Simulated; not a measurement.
# InTe2 (built on the sites of a database entry of BiO2): following an unstable mode

Wanted: the energy along a soft mode of InTe2 (built on the sites of a database entry of BiO2) and the structure at the end.

Method: DFT PBE+D3(BJ), scalar-relativistic, plane waves, PAW.

The structure was built from a prototype and need not be the compound's stable phase.

## (1) The starting structure

It takes space group Fm-3m (No. 225, cubic). Conventional cell: a = 7.249 Å, b = 7.249 Å, c = 7.249 Å, α = 90.00°, β = 90.00°, γ = 90.00°. Nearest to In lie 8 Te at 3.14 Å. Nearest to Te lie 4 In at 3.14 Å. Farther neighbours and most contacts between anions are not listed.

## (2) The dispersion

The cell comes from relaxations at this level that are not shown. Stability and thermal properties need the whole zone. Linear response on a 4×4×4 q mesh gives force constants as far as a supercell of that size would.

input.yaml

```yaml
crystal:
  lattice:
    - [0.0, 3.6246535423, 3.6246535423]
    - [3.6246535423, 0.0, 3.6246535423]
    - [3.6246535423, 3.6246535423, 0.0]
  atoms:
    - { symbol: In, position: [0.0, 0.0, 0.0] }
    - { symbol: Te, position: [0.75, 0.75, 0.75] }
    - { symbol: Te, position: [0.25, 0.25, 0.25] }
kpoints:
  mp_grid: { grid: [12, 12, 12] }
hamiltonian:
  xc: pbe
  dispersion: d3bj
scf:
  occupations: { method: methfessel_paxton, width: 0.2 }
output:
  eigenvalues: true
phonons:
  method: dfpt
  qmesh: [4, 4, 4]
  temperatures: { t_max: 1000, t_step: 50 }
  qpath:
    path:
      - [[0.0, 0.0, 0.0], [0.5, 0.0, 0.5], [0.625, 0.25, 0.625]]
      - [[0.375, 0.375, 0.75], [0.0, 0.0, 0.0], [0.5, 0.5, 0.5], [0.5, 0.25, 0.75], [0.5, 0.0, 0.5]]
    npoints: 10
```

Started as:

```bash
$ dft run input.yaml --threads 8 --pin off --max-ram 14336MiB --backend cpu --events-out ev --progress --plain --runs-dir out
```

Numbers of over 12 decimals in the logs are rounded to 6 here.

The log of the run:

```text
Engine: dft, x86_64-unknown-linux-gnu
Pseudopotentials: kind: paw
Pseudopotential: In, paw, valence charge 13, recommended cutoff 420 eV (normal), In.paw
Pseudopotential: Te, paw, valence charge 16, recommended cutoff 420 eV (normal), Te.paw
Functional definition: PBE
  parameter kappa = 0.804
  parameter beta = 0.066725
  exchange = pbe_x(kappa = kappa, mu = beta*pi^2/3)
  correlation = pbe_c(beta = beta)
Crystal: 3 atoms, lattice volume = 95.242 Å³
Basis set: ecut = 420 eV, 1837 PW (Γ), exchange–correlation on 72×72×72 points (8 copies of the dense FFT grid, shifted against one another)
Bands: 27, of which v1, the nominal top of the filled ones, is band 23 counted from 1 (22 counted from 0)
Symmetry: 48 space group operations
k-points: 72 of 1728
Non-local potential: In, projectors of the file, l = 0: 2, l = 1: 2, l = 2: 2, l = 3: 2
Non-local potential: Te, projectors of the file, l = 0: 2, l = 1: 2, l = 2: 2, l = 3: 2
PAW form: soft (Blöchl's): semilocal exchange-correlation on the pseudo side does not see the compensation charge
PAW one-centre angular grid: In, 590 points (default); XC on 64 Gauss nodes
PAW one-centre angular grid: Te, 590 points (default); XC on 64 Gauss nodes
Initial density: superposition of atomic densities (neutral atoms: chi_scale 0, normalization atom), corrected by the library's trained network
Initial wavefunctions: pseudopotential atomic-orbital guess
Functional: x = pbe(κ = 0.804, μ = 0.219515), c = pbe(β = 0.066725)
SCF iter   1: F=—  HF=-19558.434355 eV  |F-HF|=—  |Δ(HF+E_count)|=         —  Δρ=2.27e-3  dr2=1.13e-2  ethr=1.77e-3  ⟨swp⟩=5.9  Hψ=8157  notcnv=0
preconditioner: auto → LDOS  [metal: Δε(μ)=0.024 eV  Ē_g=11.744 eV  σ=0.200 eV  W_gap=0.10  n_scr=14 (ndim 8)  ℏωp=19.0 eV  f_vac=0.062  D(μ)=3.04/eV (n_scr^D=14)  β→1.0]
SCF iter   2: F=—  HF=-19558.431156 eV  |F-HF|=—  |Δ(HF+E_count)|=   3.20e-3  S|Δr|=    0.00e0  Δρ=9.84e-4  dr2=1.37e-3  ethr=2.51e-5  ⟨swp⟩=2.0  Hψ=3451  notcnv=0
SCF iter   3: F=—  HF=-19558.431129 eV  |F-HF|=—  |Δ(HF+E_count)|=   2.63e-5  S|Δr|=    0.00e0  Δρ=9.56e-4  dr2=5.99e-4  ethr=3.05e-6  ⟨swp⟩=2.0  Hψ=3576  notcnv=0
SCF iter   4: F=—  HF=-19558.430833 eV  |F-HF|=—  |Δ(HF+E_count)|=   2.96e-4  S|Δr|=    0.00e0  Δρ=9.43e-5  dr2=9.45e-6  ethr=1.33e-6  ⟨swp⟩=3.0  Hψ=3802  notcnv=0
SCF iter   5: F=—  HF=-19558.430833 eV  |F-HF|=—  |Δ(HF+E_count)|=   1.59e-7  S|Δr|=    0.00e0  Δρ=2.94e-5  dr2=1.15e-6  ethr=2.10e-8  ⟨swp⟩=2.0  Hψ=3600  notcnv=0
SCF iter   6: F=—  HF=-19558.430834 eV  |F-HF|=—  |Δ(HF+E_count)|=   5.18e-7  S|Δr|=    0.00e0  Δρ=1.01e-5  dr2=1.03e-7  ethr=2.54e-9  ⟨swp⟩=2.1  Hψ=3050  notcnv=0
SCF iter   7: F=—  HF=-19558.430834 eV  |F-HF|=—  |Δ(HF+E_count)|=   4.48e-9  S|Δr|=    0.00e0  Δρ=2.84e-6  dr2=6.60e-9  ethr=2.29e-10  ⟨swp⟩=2.0  Hψ=2857  notcnv=0
SCF iter   8: F=—  HF=-19558.430834 eV  |F-HF|=—  |Δ(HF+E_count)|=   1.90e-9  S|Δr|=    0.00e0  Δρ=5.87e-7  dr2=2.95e-10  ethr=1.47e-11  ⟨swp⟩=2.0  Hψ=2822  notcnv=0
SCF iter   9: F=-19558.430834 eV  HF=-19558.430834 eV  |F-HF|=3.64e-12  |Δ(HF+E_count)|=  9.82e-11  S|Δr|=    0.00e0  Δρ=3.37e-8  dr2=9.62e-13  ethr=1.00e-12  ⟨swp⟩=5.2  Hψ=10462  notcnv=0
SCF 1 converged in 9 iterations: F = -19558.430834 eV  dr2 = 9.62e-13
  greatest PAW one-centre occupation: 0.998 electrons in one spin orbital (limit 2), on the Te atom at site 2 (counted from 0), in its partial waves of l = 2
phonons: the bands overlap, so this run is a metal and interpolates without the dipole-dipole term. If the crystal is really an insulator or semiconductor, its LO-TO splitting is missing
NSCF: frozen V_eff on 72 k-points
NSCF: frozen V_eff on 163 k-points
DFPT response loops at q = (0, 0, 0) (fractional): preconditioner auto → Kerker (q_TF=auto, 2.408 Å⁻¹) (partly filled bands, converged f_vac=0.066); β = 1.00, the filter's whole step (`scf.mixing.beta` (0.50) is not read by the response loops under this deck's `scf.mixing.preconditioner`; to damp them name `kerker` or `kerker_dos`, under which they read `scf.mixing.beta`, and type it under 1.00, their step now; both keys bind the ground state too); Broyden in place of MSR1
NSCF: frozen V_eff on 1872 k-points
DFPT response loops at q = (0, 0, 0.25) (fractional): mixed as the last ones told, above
NSCF: frozen V_eff on 952 k-points
DFPT response loops at q = (0, 0, -0.5) (fractional): mixed as the last ones told, above
NSCF: frozen V_eff on 1020 k-points
DFPT response loops at q = (0, 0.25, 0.25) (fractional): mixed as the last ones told, above
NSCF: frozen V_eff on 3456 k-points
DFPT response loops at q = (0, 0.25, -0.5) (fractional): mixed as the last ones told, above
NSCF: frozen V_eff on 1872 k-points
DFPT response loops at q = (0, 0.25, -0.25) (fractional): mixed as the last ones told, above
NSCF: frozen V_eff on 560 k-points
DFPT response loops at q = (0, -0.5, -0.5) (fractional): mixed as the last ones told, above
NSCF: frozen V_eff on 1020 k-points
DFPT response loops at q = (0.25, -0.5, -0.25) (fractional): mixed as the last ones told, above
SCF converged after 9 iterations
Stability not checked: this state was not tested for a lower state beside it, because cold or Methfessel-Paxton smearing, or corrected tetrahedra, fill the levels in a way that the test cannot read (fill_not_monotonic; see scf.lower_state_search)
Free energy (F): -19558.430834 eV
Harris-Foulkes:  -19558.430834 eV  (|F-HF|=3.64e-12)
Internal energy: -19558.429184 eV  (E = F + TS)
E sigma→0 (E₀):  -19558.430421 eV
Entropy (-TS):   -0.001650 eV (-0.550 meV/atom)
Fermi energy:    8.902955 eV
--- Per-component energies (eV) ---
  E_band       = -560.545474
  E_kinetic    = 602.823089
  E_local      = -3752.254984  (includes V_loc(G=0)·N_el)
  E_nonlocal   = -253.436381
  E_hartree    = 2105.277052
  E_xc         = -463.464231
  E_vxc        = -306.868355  (∫ρ·V_xc dr)
  E_paw        = -13478.439271  (= ΣΔE_a)
  E_vpaw       = -1061.362545  (= ΣTr[D̂ρ^β])
  E_aug_tail   = -0.000357  (compensation charges beyond the density's cutoff)
  E_ewald      = -4317.769032
  E_disp       = -1.165070  (pairwise vdW)
  E_smearing   = -0.001650  (= −TS)
  E_closure    = 0.000000  (closes the sum)
  Σ components = -19558.430834   (vs F -19558.430834, Δ=0.00e0)
--- Band table (eV; the first three rows and the last of 72) ---
  k-point 0: bands = [... 19 lower, 6.1193, 6.7689, 7.8458, 7.8458, 7.8458, 10.8389, 10.8389, 10.8389]
  k-point 1: bands = [... 19 lower, 6.1009, 6.4431, 7.7893, 7.7893, 8.4478, 10.8991, 10.9108, 10.9108]
  k-point 2: bands = [... 19 lower, 6.0577, 6.3695, 7.6280, 7.6280, 9.2466, 11.1505, 11.1505, 11.2609]
  k-point 71: bands = [... 19 lower, 6.4200, 6.4200, 9.0157, 9.7319, 9.7320, 11.9101, 13.7801, 13.7801]
--- Phonons (Γ-DFPT): 2 representative perturbations + reference (Σ response iterations 6) ---
  ASR residual: 2.623e-5 → 0.000e0 eV/Å²; symmetrization residual: 4.963e-5 eV/Å²
  pairwise dispersion correction: d3bj (s6 = 1.0, s8 = 0.7875, a1 = 0.4289, a2_bohr = 4.4407), with the weights of each atom's references fixed at the reference crystal's, and the forces and stress that the weights' published response gives there kept as a pressure on the atom's counted neighbours (hamiltonian.dispersion)
  ASR residual per site (eV/Å²): 2.62e-5 2.17e-5 2.17e-5
  Γ frequencies (cm⁻¹): 0.00 0.00 0.00 38.93 38.93 38.93 88.92 88.92 88.92
--- Phonons (arbitrary-q DFPT): 8 irreducible q on the 4×4×4 mesh ---
  q = [0.0000, 0.0000, 0.0000] (star 1, of the zone-centre solve; hermiticity 4.31e-5, symmetrization 8.89e-12): -0.00 -0.00 -0.00 38.93 38.93 38.93 88.92 88.92 88.92
  q = [0.0000, 0.0000, 0.2500] (star 8, 2 solved perturbations on 936 of 1728 k-point pairs; hermiticity 2.22e-5, symmetrization 1.31e-11): -38.20 -38.20 -28.92 31.03 49.92 49.92 84.12 87.66 87.66
  q = [0.0000, 0.0000, -0.5000] (star 4, 2 solved perturbations on 476 of 1728 k-point pairs; hermiticity 1.77e-5, symmetrization 5.73e-7): -64.45 -41.62 -41.62 -36.38 41.99 41.99 88.05 88.05 89.48
  q = [0.0000, 0.2500, 0.2500] (star 6, 4 solved perturbations in 1608 linear systems a pass and spin channel, the states on 510 of 1728 k-point pairs; hermiticity 2.50e-5, symmetrization 6.90e-13): -68.61 -26.62 -26.62 14.57 47.78 47.78 77.91 97.75 97.75
  q = [0.0000, 0.2500, -0.5000] (star 24, 4 solved perturbations in 5328 linear systems a pass and spin channel, the states on 1728 of 1728 k-point pairs; hermiticity 2.17e-5, symmetrization 4.87e-9): -82.98 -56.32 -48.67 -18.34 -14.84 44.32 85.12 95.90 98.29
  q = [0.0000, 0.2500, -0.2500] (star 12, 4 solved perturbations in 2892 linear systems a pass and spin channel, the states on 936 of 1728 k-point pairs; hermiticity 3.48e-5, symmetrization 1.34e-12): -53.50 -48.12 -44.55 -37.92 20.68 40.21 86.17 89.74 94.32
  q = [0.0000, -0.5000, -0.5000] (star 3, 4 solved perturbations in 886 linear systems a pass and spin channel, the states on 280 of 1728 k-point pairs; hermiticity 3.26e-5, symmetrization 6.63e-8): -89.16 -62.03 -62.03 -31.27 -31.27 60.45 75.27 103.12 103.12
  q = [0.2500, -0.5000, -0.2500] (star 6, 4 solved perturbations in 1544 linear systems a pass and spin channel, the states on 510 of 1728 k-point pairs; hermiticity 1.17e-5, symmetrization 7.69e-7): -81.69 -70.03 -51.81 -51.81 -32.65 57.85 85.84 85.84 103.24
  sum rule: each row above includes the acoustic sum rule's correction from the zone centre's row sums; it moved no ω² by more than (0.25 cm⁻¹)²
  mesh force constants: q→R imaginary residual 8.84e-18; ASR residual 2.623e-5 → 0.000e0 eV/Å²; symmetrization residual 1.776e-15 eV/Å²
  interpolated dispersion: 62 rows × 9 modes
  density of states and harmonic sums: on the 16×16×16 q-mesh, interpolated from the force constants of a 4×4×4 supercell (no non-analytic term)
  largest difference from the sums on the solved wave vectors: F 2.76e-2 eV, S 3.41e-5 and C_V 6.48e-6 eV/K
  zero-point energy: 0.021324 eV/cell   skipped modes (ω ≤ 0): 592, of them read as no rigid motion or as one in doubt: 589 (4.205e0 modes/cell left out, lowest -89.68 cm⁻¹)   left out of the sums: 4.67e-1 of the cell's modes: C_V's classical limit lies that fraction below 3 k_B per atom; for a crystal, a wire or a layer, F and S can be off by more, and a phonons.interpolated_qmesh denser along its periods is the remedy for the sampling
```

Run time: 6.9 min. Hardware: 8 threads of Intel Xeon Platinum 8488C (Sapphire Rapids), shared host; peak memory 8.1 GiB; 51 min of CPU time.

This step gave:

```
volume per atom                                         : 31.75 Å³
gap on the k-mesh                                       : 0 eV
sum-rule residual before enforcement                    : 2.62e-5 eV/Å²
lowest frequency on the path                            : -89.70 cm⁻¹
point group                                             : m-3m
highest frequency on the path or at a solved wavevector : 103.2 cm⁻¹
highest optical mode at the zone centre (no LO-TO term) : 88.92 cm⁻¹
lowest optical zone-centre mode                         : 38.93 cm⁻¹
lowest mode on the q mesh (acoustic modes at Γ apart)   : -89.16 cm⁻¹
```

Frequencies (cm⁻¹) solved at each irreducible wavevector; negative means imaginary. Frequencies by wavevector, by row:

```
q in reciprocal lattice units  star  mode 1  mode 2  mode 3  mode 4  mode 5  mode 6  mode 7  mode 8  mode 9
                        0 0 0     1       0       0       0    38.9    38.9    38.9    88.9    88.9    88.9
                     0 0 0.25     8   -38.2   -38.2   -28.9      31    49.9    49.9    84.1    87.7    87.7
                     0 0 -0.5     4   -64.5   -41.6   -41.6   -36.4      42      42      88      88    89.5
                  0 0.25 0.25     6   -68.6   -26.6   -26.6    14.6    47.8    47.8    77.9    97.8    97.8
                  0 0.25 -0.5    24     -83   -56.3   -48.7   -18.3   -14.8    44.3    85.1    95.9    98.3
                 0 0.25 -0.25    12   -53.5   -48.1   -44.5   -37.9    20.7    40.2    86.2    89.7    94.3
                  0 -0.5 -0.5     3   -89.2     -62     -62   -31.3   -31.3    60.5    75.3   103.1   103.1
              0.25 -0.5 -0.25     6   -81.7     -70   -51.8   -51.8   -32.6    57.9    85.8    85.8   103.2
```

Interpolated from a 4×4×4 q mesh. Phonon branches along the path, in cm⁻¹:

```
    point  branch 1  branch 2  branch 3  branch 4  branch 5  branch 6  branch 7  branch 8  branch 9
        Γ         0         0         0        39        39        39        89        89        89
  halfway       -69       -27       -27        15        48        48        78        98        98
        X       -89       -62       -62       -31       -31        60        75       103       103
  halfway       -89       -63       -62       -34       -31        61        78       101       102
        U       -85       -63       -57       -38       -34        55        82        98        99
jump to K       -85       -63       -57       -38       -34        55        82        98        99
  halfway       -49       -34       -33        -5        42        43        86        88        92
        Γ         0         0         0        39        39        39        89        89        89
  halfway       -38       -38       -29        31        50        50        84        88        88
        L       -64       -42       -42       -36        42        42        88        88        90
  halfway       -76       -57       -41       -32       -12        33        87        91        98
        W       -82       -70       -52       -52       -33        58        86        86       103
  halfway       -88       -65       -63       -35       -33        61        80        97       103
        X       -89       -62       -62       -31       -31        60        75       103       103
```

The phonon branches as a text plot (rows in cm⁻¹):

```
     99 |      **************                        ************
     91 |******             *****************************  ***
     83 |  **           *************    ******        *******
     75 |    ***********                                      ***
     67 |
     59 |           ******                               ********
     51 |  *****  **      **               ****         *
     43 | *      *          **********  ***    ****    *
     35 |**     *              *    ******* *      *  *
     27 |  *                      **      ** *      **
     19 |        *               *       *           *
     11 |      *                  ****  *  *  *
      3 |*                   **       **
     -5 | **                    *   **  *
    -13 | * *                    *** *                *
    -21 |  ****   **             *       *     *    ** *
    -29 |   *  *    ******     **   *     ***   * **  * ****  ***
    -37 |       *      ******   * **        *    * *****    ***
    -45 |        *         *******           *******   **  *
    -54 |    **   **      * ***               *     ***  ***
    -62 |           ********                   ****    **   *****
    -70 |      *            *                      ***   ****
    -78 |       *          *                          ****
    -86 |        **********                               *******
         Γ           X  U|K            Γ         L        W     X
```

Symmetry leaves 8 wavevectors to solve. The lowest mode among them, the acoustic zeros apart, lies at q = (0, -0.5, -0.5) and is imaginary, 89.2i cm⁻¹, so the energy falls along it.

## (3) The mode frozen in, largest atomic shift 0 Å

The mode followed lies at q = (0, -0.5, -0.5) with frequency 89.2i cm⁻¹, the softest among the wavevectors solved. At small amplitude the distorted cell has space group no. 137 by a symmetry search on the positions. The undistorted cell that holds it gives the zero of energy on the same k mesh.

System of this step: InTe2 (built on the sites of a database entry of BiO2). Symmetry: Fm-3m, No. 225, cubic system. Conventional cell: a = 7.249 Å, b = 7.249 Å, c = 7.249 Å, α = 90.00°, β = 90.00°, γ = 90.00°. Nearest to In lie 8 Te at 3.14 Å. Nearest to Te lie 4 In at 3.14 Å. Farther neighbours and most contacts between anions are not listed.

input.yaml

```yaml
crystal:
  lattice:
    - [0.0, -3.6246535423, -3.6246535423]
    - [0.0, 3.6246535423, -3.6246535423]
    - [7.2493070846, 0.0, 0.0]
  atoms:
    - { symbol: In, position: [0.5, 0.5, 0.5] }
    - { symbol: In, position: [0.0, 0.0, 0.0] }
    - { symbol: Te, position: [1.0, 0.5, 0.25] }
    - { symbol: Te, position: [0.5, 0.0, 0.75] }
    - { symbol: Te, position: [0.0, 0.5, 0.75] }
    - { symbol: Te, position: [0.5, 0.0, 0.25] }
kpoints:
  mp_grid: { grid: [8, 8, 6] }
hamiltonian:
  xc: pbe
  dispersion: d3bj
scf:
  occupations: { method: methfessel_paxton, width: 0.2 }
output:
  forces: true
  stress: true
  eigenvalues: true
```

The log of the run:

```text
[...]
Crystal: 6 atoms, lattice volume = 190.484 Å³
Basis set: ecut = 420 eV, 3705 PW (Γ), exchange–correlation on 72×72×100 points (8 copies of the dense FFT grid, shifted against one another)
Bands: 54, of which v1, the nominal top of the filled ones, is band 45 counted from 1 (44 counted from 0)
Symmetry: 32 space group operations
[...]
k-points: 60 of 384
[...]
k-point 0: bands = [... 41 lower, 7.8454, 7.8454, 7.8458, 7.9609, 9.4553, 9.4553, 10.0503, 10.8381, ... 5 higher]
  k-point 1: bands = [... 41 lower, 8.0035, 8.0035, 8.0228, 8.2578, 9.3461, 9.3461, 9.6470, 10.6788, ... 5 higher]
  k-point 2: bands = [... 41 lower, 8.1973, 8.3360, 8.3360, 8.5489, 8.7406, 9.0667, 9.0667, 10.6261, ... 5 higher]
  k-point 59: bands = [... 41 lower, 6.4208, 9.0151, 9.0151, 9.7310, 9.7310, 9.7311, 9.7311, 11.9099, ... 5 higher]
[key lines of the parts left out:]
SCF converged after 7 iterations
Free energy (F): -39116.855935 eV
Fermi energy:    8.916569 eV
P = ⅓ Tr σ = -0.0011 GPa (-0.011 kbar)
```

Wall time 4.6 s (8 threads); peak memory 1.1 GiB; 31 s of CPU time.

This step gave:

| Property | Result |
| --- | --- |
| pressure | -0.001090 GPa |
| energy from the undistorted cell | 0 meV/atom |

The run ends at a pressure of 0.00 GPa.

## (4) The mode frozen in, largest atomic shift 0.45 Å

The atoms are moved along the unstable eigenvector, the largest shift by 0.45 Å, with the cell fixed.

input.yaml, the sections that differ from step 3:

```yaml
crystal:
  lattice:
    - [0.0, -3.6246535423, -3.6246535423]
    - [0.0, 3.6246535423, -3.6246535423]
    - [7.2493070846, 0.0, 0.0]
  atoms:
    - { symbol: In, position: [0.5, 0.5, 0.5] }
    - { symbol: In, position: [0.0, 0.0, 0.0] }
    - { symbol: Te, position: [1.0, 0.5, 0.1879251017] }
    - { symbol: Te, position: [0.5, 0.0, 0.8120748983] }
    - { symbol: Te, position: [0.0, 0.5, 0.6879251017] }
    - { symbol: Te, position: [0.5, 0.0, 0.3120748983] }
# kpoints, hamiltonian, scf, output: as in step 3
```

The log of the run:

```text
[...]
Crystal: 6 atoms, lattice volume = 190.484 Å³
Basis set: ecut = 420 eV, 3705 PW (Γ), exchange–correlation on 72×72×100 points (8 copies of the dense FFT grid, shifted against one another)
Bands: 54, of which v1, the nominal top of the filled ones, is band 45 counted from 1 (44 counted from 0)
Symmetry: 16 space group operations
[...]
k-points: 60 of 384
[...]
k-point 0: bands = [... 41 lower, 7.0415, 7.0415, 7.8519, 8.4935, 8.8230, 8.8230, 9.4987, 10.8286, ... 5 higher]
  k-point 1: bands = [... 41 lower, 7.3391, 7.3391, 7.9192, 8.6416, 8.8459, 8.8459, 9.2252, 10.6426, ... 5 higher]
  k-point 2: bands = [... 41 lower, 7.6691, 7.6691, 8.1162, 8.3460, 8.7520, 8.8761, 8.8761, 10.6302, ... 5 higher]
  k-point 59: bands = [... 41 lower, 6.3955, 8.3488, 8.3488, 8.6907, 8.6907, 11.0058, 11.0058, 12.8229, ... 5 higher]
[key lines of the parts left out:]
SCF converged after 6 iterations
Free energy (F): -39117.331959 eV
Fermi energy:    8.555476 eV
P = ⅓ Tr σ = 0.4822 GPa (4.822 kbar)
```

Run time: 4.8 s. Hardware: 8 threads; peak memory 1.1 GiB; 33 s of CPU time.

This step gave:

| Quantity | Value |
| --- | --- |
| pressure | 0.4822 GPa |
| energy from the undistorted cell | -79.59 meV/atom |

The energy, extrapolated to zero smearing, is -79.59 meV/atom against the undistorted cell.

The run ends at a pressure of 0.48 GPa, with forces up to 0.067 eV/Å.

[end of part 1 of 3]

[Logs are printed without paths, hosts, clocks, repeated set-up lines and the standing remarks that a program may print on its own settings, such as how far it seeks lower states.]

[Hosts, paths, dates, database ids (printed as entryN), source tags and the programs' standing remarks are cut or masked in the printed files.]
